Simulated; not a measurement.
# One crystal, many levels of theory: CdF2 (fluorite (111) film, 2 layers)

Aim: the gap of CdF2 (fluorite (111) film, 2 layers) at several levels of theory on one structure, with the time that each takes.

Method: density functionals, hybrids and G0W0, plane waves, PAW.

## (1) Set-up

The cell holds 6 atoms: 4 F and 2 Cd. Cell: a = 3.810 Å, b = 3.810 Å, c = 32.100 Å, α = 90.0°, β = 90.0°, γ = 120.0°. It derives from CdF2. Vacuum lies along c.

Coordinates:

```cif
data_structure
_symmetry_space_group_name_H-M 'P 1'
_symmetry_Int_Tables_number 1
_cell_length_a 3.8099
_cell_length_b 3.8099
_cell_length_c 32.1000
_cell_angle_alpha 90.000
_cell_angle_beta 90.000
_cell_angle_gamma 120.000
_cell_volume 403.52
loop_
_atom_site_label
_atom_site_type_symbol
_atom_site_fract_x
_atom_site_fract_y
_atom_site_fract_z
_atom_site_occupancy
F1 F 0.66667 0.33333 0.52397 1
Cd2 Cd 0.00000 0.00000 0.54662 1
F3 F 0.33333 0.66667 0.56909 1
F4 F 0.33333 0.66667 0.43091 1
Cd5 Cd 0.66667 0.33333 0.45338 1
F6 F 0.00000 0.00000 0.47603 1
```

The structure was relaxed with LDA (ions only). The runs that relaxed it are not among those shown. The default PAW set here is soft_2. Its files were made with PBE. The Coulomb interaction is cut off across the vacuum.

## (2) LDA on the 6×6×1 mesh

Levels along a band path, at the cheap level, show where the edges lie and whether the meshes to come will hold them.

This step: DFT, LDA, plane waves, PAW.

Contents of input.yaml:

```yaml
crystal:
  lattice:
    - [3.809891337, 0.0, 0.0]
    - [-1.9049456685, 3.2994626835, 0.0]
    - [0.0, 0.0, 32.1]
  atoms:
    - { symbol: F, position: [0.6666666667, 0.3333333333, 0.5239736526] }
    - { symbol: Cd, position: [0.0, 0.0, 0.5466191517] }
    - { symbol: F, position: [0.3333333333, 0.6666666667, 0.5690935133] }
    - { symbol: F, position: [0.3333333333, 0.6666666667, 0.4309064867] }
    - { symbol: Cd, position: [0.6666666667, 0.3333333333, 0.4533808483] }
    - { symbol: F, position: [0.0, 0.0, 0.4760263474] }
  periodic: [true, true, false]
kpoints:
  mp_grid: { grid: [6, 6, 1] }
  band_path:
    path:
      - [0, 0, 0]
      - [0.5, 0, 0]
      - [0.3333333333333, 0.3333333333333, 0]
      - [0, 0, 0]
    npoints: 10
hamiltonian:
  xc: lda
scf:
  occupations: { method: fermi_dirac, width: 0.02 }
  n_extra_bands: 6
output:
  eigenvalues: true
  forces: true
  stress: true
  write_density: true
  write_potential: true
  elf: true
  volumetric_format: npy
```

On the command line:

```bash
> dft run input.yaml --threads 8 --pin off --max-ram 17510MiB --backend cpu --events-out ev --progress --plain --runs-dir out
```

Numbers of over 12 decimals in the logs are rounded to 6 here.

Output:

```text
scf.n_extra_bands = 6 over 34 filled bands (N_el = 68.0): the run solves 40 bands
Engine: dft, aarch64-unknown-linux-gnu
Pseudopotentials: kind: paw
Pseudopotential: F, paw, valence charge 7, recommended cutoff 420 eV (normal), F.paw
Pseudopotential: Cd, paw, valence charge 20, recommended cutoff 420 eV (normal), Cd.paw
Functional definition: SPW92
  exchange = slater_x
  correlation = pw_c
Crystal: 6 atoms, lattice volume = 403.516 Å³
Basis set: ecut = 420 eV, 7871 PW (Γ)
Bands: 40, of which v1, the nominal top of the filled ones, is band 34 counted from 1 (33 counted from 0)
Symmetry: 12 space group operations
Space group: P-3m1 (ITA 164), of the structure as read, at distance tolerance 7.4e-5 Å
k-points: 7 of 36
Non-local potential: F, projectors of the file, l = 0: 2, l = 1: 2, l = 2: 1
Non-local potential: Cd, projectors of the file, l = 0: 3, l = 1: 2, l = 2: 2, l = 3: 1
PAW form: soft (Blöchl's): semilocal exchange-correlation on the pseudo side does not see the compensation charge
PAW frozen core: F, regenerated for the run's functional, and the local potential with it (the file was generated under x = pbe(κ = 0.804, μ = 0.219515), c = pbe(β = 0.066725))
PAW frozen core: Cd, regenerated for the run's functional, and the local potential with it (the file was generated under x = pbe(κ = 0.804, μ = 0.219515), c = pbe(β = 0.066725))
PAW one-centre angular grid: F, 110 points (default); XC on 64 Gauss nodes
PAW one-centre angular grid: Cd, 590 points (default); XC on 64 Gauss nodes
Initial density: superposition of atomic densities (neutral atoms: chi_scale 0, normalization atom), corrected by the library's trained network
Initial wavefunctions: pseudopotential atomic-orbital guess
Functional: x = slater, c = lda
SCF iter   1: F=—  HF=-19411.828245 eV  |F-HF|=—  |Δ(HF+E_count)|=         —  Δρ=9.70e-3  dr2=2.72e-1  ethr=1.77e-3  ⟨swp⟩=13.9  Hψ=1716  notcnv=0  defer=1
preconditioner: auto → Resta (q_TF=auto, 2.028 Å⁻¹)  ε∞=2.0  [insulator: Δε(μ)=2.932 eV  Ē_g=13.640 eV  σ=0.020 eV  W_gap=1.00  n_scr=62 (ndim 8)  ℏωp=13.3 eV  f_vac=0.787  D(μ)=0.00/eV (n_scr^D=0)  ε∞_Penn≈2.0  vacuum switching on, ρ_ref=1.3e-2 e/Å³]
SCF iter   2: F=—  HF=-19411.754811 eV  |F-HF|=—  |Δ(HF+E_count)|=   7.34e-2  Δρ=3.91e-3  dr2=2.68e-2  ethr=4.00e-4  ⟨swp⟩=3.3  Hψ=627  notcnv=0  defer=9
SCF iter   3: F=—  HF=-19411.746603 eV  |F-HF|=—  |Δ(HF+E_count)|=   8.21e-3  Δρ=9.48e-4  dr2=2.21e-3  ethr=3.93e-5  ⟨swp⟩=3.0  Hψ=568  notcnv=0  defer=9
SCF iter   4: F=—  HF=-19411.746188 eV  |F-HF|=—  |Δ(HF+E_count)|=   4.15e-4  Δρ=3.94e-4  dr2=3.36e-4  ethr=3.25e-6  ⟨swp⟩=2.9  Hψ=539  notcnv=0  defer=9
SCF iter   5: F=—  HF=-19411.746162 eV  |F-HF|=—  |Δ(HF+E_count)|=   2.57e-5  Δρ=2.05e-4  dr2=1.05e-4  ethr=4.94e-7  ⟨swp⟩=2.9  Hψ=571  notcnv=0  defer=9
SCF iter   6: F=—  HF=-19411.746143 eV  |F-HF|=—  |Δ(HF+E_count)|=   1.98e-5  Δρ=2.05e-5  dr2=1.04e-6  ethr=1.55e-7  ⟨swp⟩=2.7  Hψ=507  notcnv=0  defer=9
SCF iter   7: F=—  HF=-19411.746321 eV  |F-HF|=—  |Δ(HF+E_count)|=   1.78e-4  Δρ=6.78e-6  dr2=1.34e-7  ethr=1.47e-10  ⟨swp⟩=24.3  Hψ=3011  notcnv=0
SCF iter   8: F=-19411.746321 eV  HF=-19411.746321 eV  |F-HF|=1.17e-9  |Δ(HF+E_count)|=   4.48e-8  Δρ=1.31e-6  dr2=3.79e-9  ethr=1.47e-10  ⟨swp⟩=12.9  Hψ=2194  notcnv=0
SCF 1 converged in 8 iterations: F = -19411.746321 eV  dr2 = 3.79e-9
[...]
NSCF: frozen V_eff on 31 k-points
WARN: The output density's exchange-correlation potential varies sharply where the density is thin. Do not read a vacuum level from v_tot or v_xc, or from such a field of the output density. On a cell that repeats whose density bears no net charge and no dipole along the vacuum's axis use v_es (v_loc + v_h of the components); under efield.dipole_correction with no amplitude use v_es + v_field, which holds any externa [...]
SCF converged after 8 iterations
Free energy (F): -19411.746321 eV
Harris-Foulkes:  -19411.746321 eV  (|F-HF|=1.17e-9)
Internal energy: -19411.746321 eV  (E = F + TS)
E sigma→0 (E₀):  -19411.746321 eV
Fermi energy:    -6.763879 eV
--- Per-component energies (eV) ---
  E_band       = -1960.434749
  E_kinetic    = 1827.093120
  E_local      = -213827.539617  (includes V_loc(G=0)·N_el)
  E_nonlocal   = 391.497573
  E_hartree    = 105924.578020
  E_xc         = -658.284576
  E_vxc        = -840.480051  (∫ρ·V_xc dr)
  E_paw        = -8650.417586  (= ΣΔE_a)
  E_vpaw       = -1360.168676  (= ΣTr[D̂ρ^β])
  E_aug_tail   = 0.008116  (compensation charges beyond the density's cutoff)
  E_ewald      = 95579.332484
  E_core_change = 1.986145  (= ΣΔE_core)
  E_smearing   = -0.000000  (= −TS)
  E_closure    = 0.000000  (closes the sum)
  Σ components = -19411.746321   (vs F -19411.746321, Δ=0.00e0)
--- Forces (eV/Å), atoms counted from 1 ---
  atom   1  F      0.00000000     0.00000000     0.00305614
  atom   2  Cd    -0.00000000    -0.00000000    -0.01089125
  atom   3  F     -0.00000000    -0.00000000     0.00470554
  atom   4  F      0.00000000     0.00000000    -0.00470554
  atom   5  Cd     0.00000000     0.00000000     0.01089125
  atom   6  F     -0.00000000    -0.00000000    -0.00305614
  max |Σ_I F_I| component: 1.39e-17 eV/Å
--- 2D stress c σ (N/m, compression-positive) ---
       -6.284983       0.000000       0.000000
       -0.000000      -6.284983      -0.000000
        0.000000       0.000000       0.000000
  P = ½ c Tr σ = -6.2850 N/m
--- Band table (eV; the first three rows and the last of 7) ---
  k-point 0: bands = [... 30 lower, -8.6794, -8.6794, -8.6362, -8.6362, -5.1793, -3.7752, -0.7248 (-0.7250°), -0.0709 (-0.0992°?), ... 2 higher]
  k-point 1: bands = [... 30 lower, -8.7751, -8.6969, -8.6041, -8.5778, -4.3949, -3.3012, -0.3890 (-0.3892°), 0.2659 (0.2468°), ... 2 higher]
  k-point 2: bands = [... 30 lower, -8.7900, -8.7140, -8.4910, -8.4446, -2.8075, -2.1957, 0.5022 (0.5022°), 1.0319 (1.0309°), ... 2 higher]
  k-point 6: bands = [... 30 lower, -8.7290, -8.6241, -8.6241, -8.5462, -1.3229, -1.3229, 1.8683, 1.9010, ... 2 higher]
  ° read free of the cell's end (the report's vacuum.weakly_bound_levels)
  °? not known for the slab's own: over its row's bound_up_to_ev there, or no deeper under its free states than its continued_xc_part_ev in size
```

The job ended after 3.3 s (8 threads of Arm Neoverse V1, shared host; peak memory 0.92 GiB; 23 s of CPU time).

This step gave:

| Quantity | Value |
| --- | --- |
| filled bands | 34 |
| gap | 3.195 eV |
| valence top at | M |
| conduction bottom at | Γ |
| least direct gap | 3.457 eV |
| cell height | 32.10 Å |
| thickness between outer atoms | 4.436 Å |
| ionisation potential (top face) | 8.374 eV |
| electron affinity (top face) | 5.179 eV |

The gap is indirect, with the least direct gap 0.26 eV higher.

## (3) LDA+SOC on the 6×6×1 mesh

Spin-orbit coupling can split or shift the edges; a non-collinear run measures by how much.

This step: DFT, LDA with spin-orbit coupling, plane waves, PAW.

input.yaml, the sections that differ from step 2:

```yaml
kpoints:
  mp_grid: { grid: [6, 6, 1] }
  band_path:
    path: [[0.0, 0.0, 0.0], [0.5, 0.0, 0.0], [0.3333333333, 0.3333333333, 0.0]]
    npoints: 1
scf:
  occupations: { method: fixed }
  n_extra_bands: 12
magnetization:
  noncollinear: true
  spin_orbit: true
# crystal, hamiltonian, output: as in step 2
```

Output:

```text
[...]
non-collinear run that drives no moment, with spin-orbit: no starting moment large enough to seed its density (crystal.atoms[].spin), no starting occupations that ask for one, no magnetisation constraint and no magnetic field, so the semilocal B_xc is pinned to zero
Crystal: 6 atoms, lattice volume = 403.516 Å³
Basis set: ecut = 420 eV, 7871 PW (Γ)
Bands: 80, of which v1, the nominal top of the filled ones, is band 68 counted from 1 (67 counted from 0)
Symmetry: 12 space group operations + 12 with time reversal
[...]
k-points: 7 of 36
Projection manifold: j_resolved (fully-relativistic pseudo-atomic orbitals)
[...]
atom   4  F     -0.00000000     0.00000000    -0.00341798
  atom   5  Cd    -0.00000000     0.00000000     0.01171234
  atom   6  F     -0.00000000    -0.00000000    -0.00266851
  max |Σ_I F_I| component: 1.56e-17 eV/Å
--- 2D stress c σ (N/m, compression-positive) ---
       -6.300105       0.000000       0.000000
        0.000000      -6.300105       0.000000
        0.000000       0.000000       0.000000
  P = ½ c Tr σ = -6.3001 N/m
--- Band table (eV; the first three rows and the last of 7) ---
  k-point 0: bands = [... 64 lower, -8.6108, -8.6108, -8.5804, -8.5804, -5.1798, -5.1798, -3.7775, -3.7775, ... 8 higher]
  k-point 1: bands = [... 64 lower, -8.5826, -8.5826, -8.5644, -8.5644, -4.3960, -4.3960, -3.3035, -3.3035, ... 8 higher]
  k-point 2: bands = [... 64 lower, -8.4827, -8.4827, -8.4380, -8.4380, -2.8093, -2.8093, -2.1979, -2.1979, ... 8 higher]
  k-point 6: bands = [... 64 lower, -8.6115, -8.6115, -8.5433, -8.5433, -1.3271, -1.3271, -1.3211, -1.3211, ... 8 higher]
  ° read free of the cell's end (the report's vacuum.weakly_bound_levels)
[...]
[key lines of the parts left out:]
SCF converged after 9 iterations
Magnetization: |M| = 0.0000 μB,  M = (+0.0000, +0.0000, +0.0000) μB
Free energy (F): -19416.945187 eV
Fermi energy:    -8.369144 eV
```

Elapsed: 14 s, on 8 threads; peak memory 2.3 GiB; 1.8 min of CPU time.

This step gave:

- gap: 3.189 eV
- valence top at: M
- conduction bottom at: Γ
- least direct gap: 3.401 eV
- cell height: 32.10 Å
- thickness between outer atoms: 4.436 Å
- ionisation potential (top face): 8.369 eV
- electron affinity (top face): 5.180 eV

The gap stands −0.01 eV against LDA.

## (4) HSE06 on the 6×6×1 mesh

The screened hybrid is the usual rung above semilocal functionals: a quarter of exact exchange, cut off beyond a few ångström.

This step: DFT, HSE06, plane waves, PAW.

input.yaml, as its differences from that of step 3:

```diff
@@ -19,16 +19,7 @@
 hamiltonian:
-  xc: lda
+  xc: hse06
 scf:
   occupations: { method: fixed }
-  n_extra_bands: 12
-magnetization:
-  noncollinear: true
-  spin_orbit: true
+  n_extra_bands: 6
 output:
   eigenvalues: true
-  forces: true
-  stress: true
-  write_density: true
-  write_potential: true
-  elf: true
-  volumetric_format: npy
```

Output:

```text
[...]
davidson cushion auto → on  (no smearing: the cushion is to keep the highest requested band from converging to the state above it; pin scf.eigensolver.cushion to override)
Crystal: 6 atoms, lattice volume = 403.516 Å³
Basis set: ecut = 420 eV, 7871 PW (Γ)
Bands: 40, of which v1, the nominal top of the filled ones, is band 34 counted from 1 (33 counted from 0)
[... 1 set-up line as in the run before ...]
[...]
k-points: 7 of 36
[...]
k-point 0: bands = [... 30 lower, -9.6778, -9.6778, -9.6312, -9.6312, -3.8660, -2.5856, -0.2083, 0.0711, ... 2 higher]
  k-point 1: bands = [... 30 lower, -9.7594, -9.6793, -9.5840, -9.5456, -3.1072, -2.0886, 0.1622, 0.4456, ... 2 higher]
  k-point 2: bands = [... 30 lower, -9.8370, -9.6935, -9.4524, -9.3901, -1.4555, -0.8822, 1.2418, 1.5013, ... 2 higher]
  k-point 6: bands = [... 30 lower, -9.7944, -9.5790, -9.5759, -9.5759, 0.2131, 0.2131, 3.0986, 3.0986, ... 2 higher]
  the weakly bound empty levels are not read free of the cell's end (exact_exchange)
[key lines of the parts left out:]
Free energy (F): -19750.586450 eV
Fermi energy:    -9.314490 eV
```

Elapsed: 52 s, on 8 threads; peak memory 6 GiB; 6.2 min of CPU time.

This step gave:

```
gap                             : 5.449 eV
valence top at                  : M
conduction bottom at            : Γ
least direct gap                : 5.765 eV
ionisation potential (top face) : 9.314 eV
electron affinity (top face)    : 3.866 eV
```

The gap stands +2.25 eV against LDA.

## (5) G0W0@LDA, 6×6×1 mesh, 480 empty bands, screening to 65 eV

G0W0 replaces the xc potential by the self-energy, built once from these orbitals. Only a window of levels is corrected, while the sums run over the empty bands that the input names.

This step: G0W0 on LDA, plane waves, PAW.

input.yaml, as its differences from that of step 4:

```diff
@@ -15,11 +15,12 @@
   mp_grid: { grid: [6, 6, 1] }
-  band_path:
-    path: [[0.0, 0.0, 0.0], [0.5, 0.0, 0.0], [0.3333333333, 0.3333333333, 0.0]]
-    npoints: 1
 hamiltonian:
-  xc: hse06
+  xc: lda
 scf:
   occupations: { method: fixed }
-  n_extra_bands: 6
-output:
-  eigenvalues: true
+  convergence: { dr2_threshold: 1.0e-10 }
+gw:
+  n_empty_bands: 480
+  ecut_chi: 65.0
+  qp_bands: [v2, c2]
+  qp_kpoints: band_edges
+  screening: { model: contour_deformation }
```

Output:

```text
[...]
Crystal: 6 atoms, lattice volume = 403.516 Å³
Basis set: ecut = 420 eV, 7871 PW (Γ)
Bands: 41, of which v1, the nominal top of the filled ones, is band 34 counted from 1 (33 counted from 0)
[... 1 set-up line as in the run before ...]
[...]
k-points: 7 of 36
[...]
5    36     -1.5447   -10.9147    -3.4432   -16.5638  0.8250     0.7588     0.6612  root
     6    33     -8.6241   -32.8638     5.5404   -25.7028  0.7657   -10.2993   -10.2447  root
     6    34     -8.5461   -32.2808     5.8925   -24.6533  0.7537   -10.3539   -10.2812  root
     6    35     -1.3228   -11.5968    -3.5764   -17.4602  0.8196     1.0764     0.9641  root ?
     6    36     -1.3228   -11.5968    -3.5764   -17.4602  0.8196     1.0764     0.9641  root ?
[key lines of the parts left out:]
SCF converged after 10 iterations
Free energy (F): -19411.746321 eV
Fermi energy:    -8.374481 eV
```

Run time: 2.6 min. Hardware: 8 threads; peak memory 5.2 GiB.

This step gave:

| Item | Value |
| --- | --- |
| bands summed | 514 |
| plane waves in the screening matrix | 517 |
| G0W0 gap on the mesh | 6.546 eV |
| k of the valence top | 0, -0.5, 0 |
| k of the conduction bottom | 0, 0, 0 |
| starting gap on the mesh | 3.195 eV |
| least direct G0W0 gap on the computed points | 6.926 eV |

The gap on the mesh goes from 3.20 eV to 6.55 eV, a correction of +3.35 eV. Between the two edge states, bare exchange in place of the xc potential would open the gap by 11.86 eV, and correlation takes back 8.51 eV.

## (6) The ladder

Times are wall times on 8 threads of Arm Neoverse V1, shared host, good to a factor of about two. G0W0 rows are gaps on the mesh, lowered by the amount that the mesh misses the start's edges, a rough step that assumes the same correction there, and left as they are where G0W0 moved an edge. Each GW time includes its own self-consistent start, and the row with a band path holds that path's cost.

```
   level   mesh  empty bands, cutoff  gap (eV)  least direct gap (eV)     time
     LDA  6×6×1                    -      3.20                   3.46    3.3 s
 LDA+SOC  6×6×1                    -      3.19                   3.40     14 s
   HSE06  6×6×1                    -      5.45                   5.77     52 s
G0W0@LDA  6×6×1           480, 65 eV      6.55                      -  2.6 min
```

## (7) Summary of results

| Quantity | Value |
| --- | --- |
| LDA | 3.20 eV |
| LDA+SOC | 3.19 eV |
| HSE06 | 5.45 eV |
| G0W0@LDA | 6.55 eV (514 bands) |
| how G0W0 is read | gap on the mesh, lowered by the amount that the mesh misses the start's edges, a rough step that assumes the same correction there |
| known limits | not at the basis limit; coarse mesh for a sheet; d shell near the gap, gap tends to lie low; no spin-orbit coupling |

**Reading.** No functional comes within 0.25 eV of G0W0@LDA. Of the functionals, HSE06 lies nearest G0W0@LDA (−1.10 eV), at 0.33 times its time. Spin-orbit coupling changes the LDA gap by −0.006 eV; only rows marked SOC hold it. Bands and cutoff are finite, so the gap is not at the basis limit. The miss can reach some tenths of an eV and take either sign; the mesh is an error of its own. In a film the band edges may be surface states, so its gap need not approach the bulk's. At these cutoffs the gaps of films stand short of the band limit, often by tenths of an eV, while the trend with thickness is less touched. The mesh in the plane is coarse for a sheet; gap and any exciton binding can still move on denser ones. A d shell, filled or nearly so, lies near the gap. One-shot GW converges very slowly in bands there, not always from below, and on a semilocal start the gap tends to come out low; starts rich in exact exchange can overshoot instead.

[Paths, hosts, dates, memory and timing lines, banners, echoed tables and standing remarks are left out of the program output.]

[Logs are printed without paths, hosts, clocks, repeated set-up lines and the standing remarks that a program may print on its own settings, such as how far it seeks lower states.]

[Runs of the session that timed out or met a known fault of the program may be left out.]

[Cells called generated may have been cut or substituted from an entry of the Crystallography Open Database or the Materials Project.]

[Hosts, paths, dates, database ids (printed as entryN), source tags and the programs' standing remarks are cut or masked in the printed files.]
